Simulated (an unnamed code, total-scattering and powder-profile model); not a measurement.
## Cell from a noisy scan: ZnHI

Simulated profile: kinematic lines, pseudo-Voigt shape with a Gaussian part from the instrument and a Lorentzian part 0.9λ/(D cos θ) + 4ε tan θ from the sample; no absorption or asymmetry.

Set-up: Cu Kα1+Kα2 X-rays, λ = 1.5406 Å (Kα1); 5° to 60° in steps of 0.01°; instrument width H² = U tan²θ + V tan θ + W with U = 0.005, V = -0.00461, W = 0.00633 deg²; strongest peak 100000 counts, Poisson noise, background 1 % of it at low angle. The phase is pure ZnHI. The structure is made up (other elements in a known structure type) and was relaxed with DFT (PBE) in that symmetry; it need not be stable. Peaks picked from the smoothed scan:

```csv
2θ (°),height,FWHM (°)
9.028,51.8,0.147
18.110,61.6,0.170
26.483,68.4,0.198
27.307,7.3,0.171
30.914,86.0,0.215
35.420,77.2,0.229
36.681,7.3,0.137
37.244,100.0,0.242
40.054,22.4,0.251
44.805,3.8,0.201
45.273,4.5,0.261
46.319,11.8,0.281
50.950,20.5,0.302
51.864,2.4,0.252
53.267,3.6,0.296
54.516,6.7,0.311
56.320,2.1,0.312
58.326,8.6,0.313
59.615,17.7,0.306
```

Picked widths are read at half the prominence, so those of peaks with close neighbours or at the end of the range are artefacts. Each line has a Kα2 partner, which isn't picked apart here.

**Task.** Index the well-separated peaks and refine the cell.

On tetragonal axes (1/d² = (h² + k²)/a² + l²/c²) the peaks free of neighbours at other d are 9.028° = 001, 18.110° = 002, 26.483° = 101, 27.307° = 003, 30.914° = 102, 35.420° = 110, 37.244° = 103, 40.054° = 112, 46.319° = 005, 50.950° = 200, 53.267° = 105, 54.516° = 202, 56.320° = 006, 59.615° = 115. Least squares on the picked positions gives a = 3.5816 Å, c = 9.7929 Å, r.m.s. 0.0058° in 2θ. The other picked peaks are weak, overlap or lie at the end of the range, and are left out of the fit. Where Kα1 and Kα2 aren't resolved the maximum lies above the Kα1 position, which biases the cell low.

The simulation used a = 3.5828 Å, c = 9.7960 Å in P4/nmm, with crystallites of 100 nm and microstrain 0.001; 22 lines above 0.2 % of the strongest lie in the range and 19 maxima were picked. The fitted edges miss the true ones by up to 0.0032 Å.

In the true structure no condition holds for general hkl: the lattice is primitive. Further conditions: hk0: h+k=2n (conditions on zones mark glide planes, those on rows screw axes). Absences alone leave P4/n and P4/nmm; intensities must choose among them.

The run (unnamed code, cell relaxation, PBE, ZnHI, 6 atoms, k-mesh 7×7×3, cutoff 420 eV) took 18 s on 4 threads of Arm Neoverse V2, shared host.

[Logs are printed without paths, hosts, clocks, repeated set-up lines and the standing remarks that a program may print on its own settings, such as how far it seeks lower states.]

[A formula made up here can match a known compound.]
